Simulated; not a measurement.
## ZrN/GaN/HfB2: conductance against the thickness of the layer

Wanted: T(E), the conductance and its decay constant for ZrN/GaN/HfB2. The lower electrode is ZrN rock salt(111), the upper one HfB2 AlB2(0001); the barrier is GaN wurtzite(0001) (whole bilayers). In the first transport cell, after relaxation, the nearest pair of electrode and barrier is Zr–N at 2.49 Å, at a slant, at the lower face and Hf–Ga at 2.96 Å, at a slant, at the upper one. All share a net of side 3.236 Å, which strains the lower electrode by -0.5 %, the upper one by +2.7 % and the barrier by +0.5 %, against typed lattice constants near PBE's. The first steps treat the bulk electrodes alone.

Method: PBE DFT, plane waves, PAW files, in the first sound run; inputs show where later runs differ.

## (1) The structure

Symmetry: R-3m, No. 166, trigonal system. Conventional cell: a = 3.236 Å, b = 3.236 Å, c = 7.996 Å, α = 90.00°, β = 90.00°, γ = 120.00°. Zr has 6 N at 2.29 Å nearest. Nearest to N lie 6 Zr at 2.29 Å. Farther neighbours and most contacts between anions are not listed.

## (2) Layer spacing of the electrode, 6 atoms, electrode ZrN rock salt(111)

The electrode is held to the junction's net and relaxed along the normal; its spacing is used for the ideal lead layers.

input.yaml

```yaml
crystal:
  lattice:
    - [3.236, 0.0, 0.0]
    - [-1.618, 2.8024582066, 0.0]
    - [0.0, 0.0, 7.9960531498]
  atoms:
    - { symbol: Zr, position: [0.0, 0.0, 0.0] }
    - { symbol: "N", position: [0.3333333333, 0.6666666667, 0.1666666667] }
    - { symbol: Zr, position: [0.6666666667, 0.3333333333, 0.3333333333] }
    - { symbol: "N", position: [0.0, 0.0, 0.5] }
    - { symbol: Zr, position: [0.3333333333, 0.6666666667, 0.6666666667] }
    - { symbol: "N", position: [0.6666666667, 0.3333333333, 0.8333333333] }
kpoints:
  mp_grid: { grid: [12, 12, 4] }
scf:
  occupations: { method: fermi_dirac, width: 0.1 }
  max_iter: 150
hamiltonian:
  xc: pbe
relax:
  f_tol: 0.01
  max_steps: 40
  cell: { fix: [a, b, angles] }
```

Started as:

```
$ dft run input.yaml --threads 4 --pin off --max-ram 10240MiB --backend cpu --events-out ev --progress --plain --runs-dir out
```

The runs that follow: the strained electrode, 3 atoms, electrode HfB2 AlB2(0001); relaxation; T(E) of the junction; conductance, atomic planes in the barrier 4, gap between the electrodes 7.39 Å; conductance, 45 atoms; conductance on a fine mesh, atomic planes in the barrier 12, gap between the electrodes 17.9 Å; the series together; decay with thickness; the same cell, other settings, 45 atoms: accuracy = "high"; A repeat with changed settings, 41 atoms. Settings of the main run: atomic planes in the barrier 8, cutoff 420 eV, 12×12×1 k-mesh, Fermi-Dirac occupations, smearing width 0.1 eV, left electrode ZrN rock salt(111), right electrode HfB2 AlB2(0001), barrier GaN wurtzite(0001), barrier faces whole bilayers, net side 3.236 Å, left strain -0.0051, right strain 0.0273, barrier strain 0.005, gap between the electrodes 12.65 Å, lead length (18.5, 23.98) Å, alignment non-magnetic.

Before running: what should come out for the decay constant β?

A fit of ln G against d gives β = 0.19 Å⁻¹, and step by step the slopes are 0.14 and 0.25 Å⁻¹. They differ by more than a fifth, so the fit is an average; how much of this is a real bend and how much error of the runs wasn't traced. At the Fermi level the layers of the barrier in the wide-window run (8 planes) hold from 0.0057 to 0.13 states an eV and atom. The program's largest error estimate on these conductances is 89 %, from the leads' potential steps, in the run that gave 2.3e12 S/m². In 3 of these 3 runs a lead's potential steps by more than 25 meV, which the program flags as too much.

```
1/G at 7.39 Å gap : 0.0554 Ω um²
1/G at 17.9 Å gap : 0.428 Ω um²
decay constant β  : 0.19 Å⁻¹
```

No spin-orbit coupling, phonons, disorder or image charges enter; the interfaces are ordered, one cell wide and lattice-matched by strain. Semilocal gaps are too small, which can bring a band edge of the barrier nearer to the Fermi level than it is.

Wall times in the study that this comes from, which may hold more runs than are used here (PBE, cutoff 420 eV), all on 4 threads of Arm Neoverse V1, shared host:

| run | formula | atoms | k-mesh | wall time |
| --- | --- | --- | --- | --- |
| cell relaxation | ZrN | 6 | 12×12×4 | 8.8 s |
| cell relaxation | HfB2 | 3 | 12×12×9 | 3.8 s |
| relaxation of atoms | HfZrGa2B2N3 | 18 | 8×8×1 | 80 s |
| SCF, transmission and DOS | Hf8Zr8Ga4B14N11 | 45 | 12×12×1 | 6.5 min |
| SCF and transmission | Hf8Zr8Ga2B14N9 | 41 | 12×12×1 | 5.8 min |
| SCF and transmission | Hf8Zr8Ga4B14N11 | 45 | 12×12×1 | 6.9 min |
| SCF and transmission | Hf8Zr8Ga6B14N13 | 49 | 12×12×1 | 9.3 min |
| SCF, transmission and DOS (altered settings) | Hf8Zr8Ga4B14N11 | 45 | 12×12×1 | 6.4 min |

[Logs are printed without paths, hosts, clocks, repeated set-up lines and the standing remarks that a program may print on its own settings, such as how far it seeks lower states.]

[Hosts, paths, dates, database ids (printed as entryN), source tags and the programs' standing remarks are cut or masked in the printed files.]
